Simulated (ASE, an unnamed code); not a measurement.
# Convergence of a linear-scaling basis for BN(111) slab, H on both faces (200 atoms), part 2 of 2

Wanted: errors and times of a linear-scaling basis for BN(111) slab, H on both faces (200 atoms). A setting counts as converged where the r.m.s. difference of forces stays under 1 % of the r.m.s. force.

unnamed code; Kohn-Sham DFT, PBEsol, PAW (set soft_2), plane waves.

The cell: 75 B, 75 N and 50 H. Beside vacuum, support functions can miss their usual error bounds without a warning. The Brillouin zone is sampled at Γ only, in a cell whose shortest periodic width is 11 Å.

So far: Set-up; Plane-wave single point.

## 3. Distances and neighbours

These statistics describe the geometry on which the runs were made.

Normalised to the volume that the atoms fill. g(r), total and by pair (bins of 0.2 Å):

| r (Å) | total | B-B | B-N | B-H | N-N | N-H | H-H |
| --- | --- | --- | --- | --- | --- | --- | --- |
| 0.90 | 0.11 | 0.00 | 0.00 | 0.00 | 0.00 | 0.57 | 0.00 |
| 1.10 | 0.78 | 0.00 | 0.00 | 1.49 | 0.00 | 2.66 | 0.00 |
| 1.30 | 0.17 | 0.00 | 0.00 | 0.90 | 0.00 | 0.00 | 0.00 |
| 1.50 | 2.57 | 0.00 | 9.13 | 0.00 | 0.00 | 0.00 | 0.00 |
| 1.70 | 0.28 | 0.00 | 0.98 | 0.00 | 0.00 | 0.00 | 0.00 |
| 1.90 | 0.00 | 0.00 | 0.00 | 0.00 | 0.00 | 0.00 | 0.00 |
| 2.10 | 0.42 | 0.00 | 0.00 | 2.19 | 0.00 | 0.03 | 0.00 |
| 2.30 | 0.37 | 0.00 | 0.00 | 0.03 | 0.00 | 1.95 | 0.00 |
| 2.50 | 3.29 | 9.72 | 0.00 | 0.00 | 9.80 | 0.00 | 8.82 |
| 2.70 | 0.76 | 0.66 | 0.00 | 0.56 | 0.55 | 2.43 | 0.47 |
| 2.90 | 1.49 | 0.00 | 3.80 | 1.99 | 0.00 | 0.24 | 0.00 |
| 3.10 | 0.83 | 0.00 | 2.98 | 0.00 | 0.00 | 0.00 | 0.00 |
| 3.30 | 0.22 | 0.00 | 0.00 | 0.89 | 0.00 | 0.30 | 0.00 |
| 3.50 | 0.53 | 0.69 | 0.00 | 0.40 | 0.65 | 1.43 | 0.00 |
| 3.70 | 0.47 | 1.38 | 0.00 | 0.40 | 1.42 | 0.00 | 0.00 |
| 3.90 | 1.21 | 0.00 | 3.86 | 0.65 | 0.00 | 0.00 | 0.00 |
| 4.10 | 0.24 | 0.00 | 0.06 | 0.55 | 0.00 | 0.62 | 0.00 |
| 4.30 | 0.74 | 1.01 | 0.00 | 0.74 | 0.86 | 1.65 | 0.47 |
| 4.50 | 1.83 | 4.51 | 0.00 | 1.05 | 4.66 | 0.95 | 2.63 |
| 4.70 | 0.98 | 0.00 | 2.87 | 0.77 | 0.00 | 0.14 | 0.00 |
| 4.90 | 0.16 | 0.00 | 0.00 | 0.00 | 0.00 | 0.83 | 0.00 |
| 5.10 | 0.97 | 2.06 | 0.00 | 0.80 | 2.07 | 0.52 | 2.33 |
| 5.30 | 1.31 | 0.01 | 3.24 | 1.42 | 0.00 | 0.71 | 0.00 |
| 5.50 | 0.43 | 0.00 | 0.07 | 0.93 | 0.00 | 1.25 | 0.00 |
| 5.70 | 0.77 | 2.48 | 0.00 | 0.15 | 2.48 | 0.26 | 0.00 |
| 5.90 | 0.44 | 0.01 | 1.34 | 0.00 | 0.01 | 0.31 | 0.00 |
| 6.10 | 0.26 | 0.01 | 0.01 | 0.57 | 0.00 | 0.79 | 0.00 |
| 6.30 | 0.44 | 0.68 | 0.05 | 1.03 | 0.68 | 0.21 | 0.00 |

Bonds by pair of elements; cutoffs follow the first minimum of g(r), held within bounds set by covalent radii, and pairs that aren't listed don't count as bonded:

| pair A-B | cutoff (Å) | bonds | mean length (Å) | spread (Å) | shortest (Å) | B about A | A about B |
| --- | --- | --- | --- | --- | --- | --- | --- |
| B-N | 1.89 | 275 | 1.57 | 0.03 | 1.48 | 3.67 | 3.67 |
| B-H | 1.44 | 25 | 1.20 | 0.026 | 1.15 | 0.333 | 0.5 |
| N-H | 1.27 | 25 | 1.03 | 0.033 | 0.974 | 0.333 | 0.5 |

How many atoms have how many bonded neighbours:

| element | mean | 1 | 4 |
| --- | --- | --- | --- |
| B | 4 | 0 | 75 |
| H | 1 | 50 | 0 |
| N | 4 | 0 | 75 |

Bond angles (no mean is given where the spread exceeds 20°):

| angle | count | mean (°) | spread (°) |
| --- | --- | --- | --- |
| N-B-N | 375 | 110 | 1.6 |
| B-N-B | 375 | 110 | 1.6 |
| B-N-H | 75 | 110 | 2.2 |
| H-B-N | 75 | 109 | 1.9 |

First main peaks of g(r), for some of the pairs, lie near 2.55 Å (B-B), 1.56 Å (B-N), 1.19 Å (B-H), 2.56 Å (N-N), 1.02 Å (N-H) and 2.56 Å (H-H). Counting bonds as in the table, all B atoms have 4, all H atoms have 1 and all N atoms have 4 bonded neighbours. The N-B-N angle averages 110° with a spread of 1.6°.

A closer look about B59, whose charge lies farthest from its element's mean: 14 atoms, nearest first, numbered in the order of the input, with positions taken from that point.

| atom | x | y | z | distance (Å) | bonds | Löwdin charge (e) | Fx | Fy | Fz (eV/Å) |
| --- | --- | --- | --- | --- | --- | --- | --- | --- | --- |
| B59 | 0.00 | 0.00 | 0.00 | 0.00 | 4 | 0.07 | 0.36 | -0.42 | 0.13 |
| H170 | 0.02 | -0.01 | 1.18 | 1.18 | 1 | 0.07 | -0.07 | -0.03 | 0.82 |
| N36 | -1.25 | 0.74 | -0.50 | 1.54 | 4 | -0.23 | -0.66 | -0.21 | -2.52 |
| N66 | 1.28 | 0.71 | -0.51 | 1.55 | 4 | -0.24 | 0.16 | 1.16 | -1.93 |
| N90 | 0.02 | -1.47 | -0.53 | 1.56 | 4 | -0.24 | -0.80 | -0.40 | -1.52 |
| B5 | -1.25 | 2.18 | -0.06 | 2.52 | 4 | 0.09 | -0.53 | 0.51 | 2.30 |
| B33 | -1.24 | 0.75 | -2.08 | 2.53 | 4 | 0.29 | -0.55 | -0.77 | 1.50 |
| B53 | -1.25 | -2.22 | 0.02 | 2.54 | 4 | 0.08 | -0.60 | -0.09 | -0.36 |
| B83 | 1.27 | -2.21 | 0.00 | 2.55 | 4 | 0.08 | 0.67 | -0.23 | 0.40 |
| B35 | 1.26 | 2.22 | 0.01 | 2.55 | 4 | 0.09 | 0.38 | -0.59 | 0.50 |
| B89 | 2.56 | 0.00 | 0.02 | 2.56 | 4 | 0.08 | -0.23 | -0.49 | 0.59 |
| B87 | -0.01 | -1.49 | -2.08 | 2.56 | 4 | 0.29 | 0.73 | 0.30 | 1.86 |
| B63 | 1.31 | 0.71 | -2.09 | 2.57 | 4 | 0.29 | -0.50 | 0.43 | 2.07 |
| B29 | -2.58 | 0.00 | -0.01 | 2.58 | 4 | 0.07 | 1.09 | -0.72 | 0.23 |

The column of bonds counts only the pairs B-N within 1.89 Å, B-H within 1.44 Å, N-H within 1.27 Å; other neighbours, such as metal atoms beside each other in a compound, aren't counted, and periodic images can show an atom twice.

## 4. Support functions medium

The cell is solved in localised support functions.

This step: Kohn-Sham DFT, PBEsol, PAW (set soft_2), localised support functions (medium) (unnamed code).

input.yaml

```yaml
crystal:
  lattice:
    - [12.78449, 0.0, 0.0]
    - [6.39225, 11.07169, 0.0]
    - [0.0, 0.0, 18.90732]
  atoms:
    [... the 200 atom lines of step 2 ...]
kpoints:
  mp_grid: { grid: [1, 1, 1] }
hamiltonian:
  xc: pbesol
scf:
  occupations: { method: fermi_dirac, width: 0.025 }
  eigensolver: { kind: { support_functions: { accuracy: medium } } }
  mixing: { beta: 0.4 }
  max_iter: 150
output:
  forces: true
  eigenvalues: true
```

On the command line:

```sh
dft run input.yaml --threads 8 --pin off --max-ram 15872MiB --backend cpu --events-out ev --progress --plain --runs-dir out
```

Numbers of over 12 decimals in the logs are rounded to 6 here.

Log:

```text
Warning: scf.eigensolver.kind.support_functions: disabling space-group detection — the functions' gradient is summed over unrotated k-points, so no spatial operation reduces the k-mesh or symmetrises the density; time reversal is kept, so that k and −k are solved as one point where they differ and the mesh holds both, and exact exchange and, on two spinor components, a DFT+U term hold to it where the run has them: [...]
settings of this run that can trade accuracy for cost: scf.eigensolver.kind.support_functions [...]
[...]
Crystal: 200 atoms, lattice volume = 2676.254 Å³
Basis set: ecut = 420 eV, 52299 PW (Γ), exchange–correlation on 180×180×256 points (8 copies of the dense FFT grid, shifted against one another)
Bands: 390, of which v1, the nominal top of the filled ones, is band 325 counted from 1 (324 counted from 0)
Symmetry: 1 space group operations
k-points: 1
[...]
SCF iter   1: F=—  HF=-40837.763444 eV  |F-HF|=—  |Δ(HF+E_count)|=         —  Δρ=8.33e-2  dr2=2.49e2  ethr=1.00e-1
[...]
SCF iter  19: F=-40791.275205 eV  HF=-40791.275205 eV  |F-HF|=2.38e-7  |Δ(HF+E_count)|=   6.19e-7  Δρ=3.58e-6  dr2=5.04e-7  ethr=1.43e-9
SCF 1 converged in 19 iterations: F = -40791.291165 eV  dr2 = 5.04e-7
[...]
SCF converged after 19 iterations
Stability not checked: this state was not tested for a lower state beside it, because the mixer in use, unlike msr1, does not test its closes by its own steps (another_mixer; see scf.mixing.algorithm and scf.lower_state_search)
Free energy (F): -40791.291165 eV
[...]
Internal energy: -40791.224240 eV  (E = F + TS)
E sigma→0 (E₀):  -40791.257702 eV
Entropy (-TS):   -0.066925 eV (-0.335 meV/atom)
Fermi energy:    1.386291 eV
[...]
--- Forces (eV/Å), atoms counted from 1 ---
  atom   1  B      0.76544931    -2.11397628     1.03124496
  atom   2  N     -0.76483515     0.62287256    -0.21212922
  atom   3  B      0.14472060     0.81889134     1.52851349
  atom   4  N      0.00066095     0.53758650    -1.79665437
  atom   5  B     -0.52522398     0.51384423     2.30614108
  atom   6  N     -1.48615227     1.27888433    -1.51227755
  atom   7  B      0.15979219     1.03671768     0.73886768
  atom   8  N      0.25369124    -1.37612758    -3.02996653
  atom   9  B     -1.02476775    -0.08278700     2.45200442
  atom  10  N     -0.58258814     0.61738882    -2.19003981
  atom  11  B      0.67689717    -0.14782427     1.03189448
  atom  12  N     -0.07426011    -0.00780805    -1.60056577
  atom  13  B      1.00230809     1.03310711     1.20645617
  atom  14  N     -0.79609539    -1.23593771     0.42508315
[...]
atom 199  H     -0.23772454    -0.30972939    -0.09171689
  atom 200  H     -0.05569174    -0.02560400     0.05727686
  max |Σ_I F_I| component: 5.17e-2 eV/Å
--- Band table (eV) ---
[...]
```

Wall time 2.8 min (8 threads of Arm Neoverse V1, shared host); peak memory 5.5 GiB.

The program notes that the band table was not solved further than the SCF left it and it switched symmetry off.

Keys that differ from the reference: support_functions.accuracy = "medium", scf.max_iter = 150 and scf.mixing.beta = 0.4.

Forces differ from the reference by 3.8 meV/Å r.m.s., 0.37 % of their size, within a tolerance of 1 %; the energy by -3.8 meV/atom. It took 2.8 min and 19 cycles; the reference's time can't be set against it, since the two runs asked for unlike analyses.

## 5. The ladder side by side

Differences are against the plane-wave reference (Kohn-Sham DFT, PBEsol, PAW (set soft_2), plane waves), whose r.m.s. force component is 1.02 eV/Å. Energies are set beside the reference only for runs with its functional, potentials and electron count. Times are for 8 threads of Arm Neoverse V1, shared host. The reference's time includes the DOS and grids, which some other runs skip.

| run | Δ force, r.m.s. (meV/Å) | share of r.m.s. force (%) | Δ energy (meV/atom) | cycles | time | host memory (GiB) |
| --- | --- | --- | --- | --- | --- | --- |
| reference | - | - | - | 17 | 59 s | 3.8 |
| support functions medium | 3.76 | 0.367 | -3.79 | 19 | 2.8 min | 5.5 |

## 6. What came out

```yaml
free_energy_per_atom: -203.9527 eV/atom
r_m_s_force_component: 1.024 eV/Å
wall_time_of_the_2_dft_runs: 3.8 min
```

What this shows: Against plane waves at 420 eV, the forces differ by 3.8 meV/Å (0.37 %) with support functions medium. At 200 atoms the run with support functions medium takes roughly 2.8 times the time of plane waves (whose run also made extra analyses, so the like-for-like ratio is larger), in 19 SCF cycles against 17. Differences between support functions and plane waves include what basis error the plane-wave run still has.

2 levels are partly filled by over 2 % (at Γ alone), and the list of levels jumps by 0.54 eV between +0.03 and +0.57 eV: the Fermi level sits among few, sparse states, as at a band edge, among defect levels or in a metal whose levels bunch into shells on a coarse mesh. Counting bonds as in the table, all B atoms have 4, all H atoms have 1 and all N atoms have 4 bonded neighbours.

What to keep in mind: The geometry was built by rule, was displaced at random and isn't relaxed at this level: its force components are 1.0 eV/Å r.m.s. The slab bears a dipole and has periodic images along its normal, so a spurious field crosses the vacuum.

[Logs are printed without paths, hosts, clocks, repeated set-up lines and the standing remarks that a program may print on its own settings, such as how far it seeks lower states.]

[Hosts, paths, dates, database ids (printed as entryN), source tags and the programs' standing remarks are cut or masked in the printed files.]
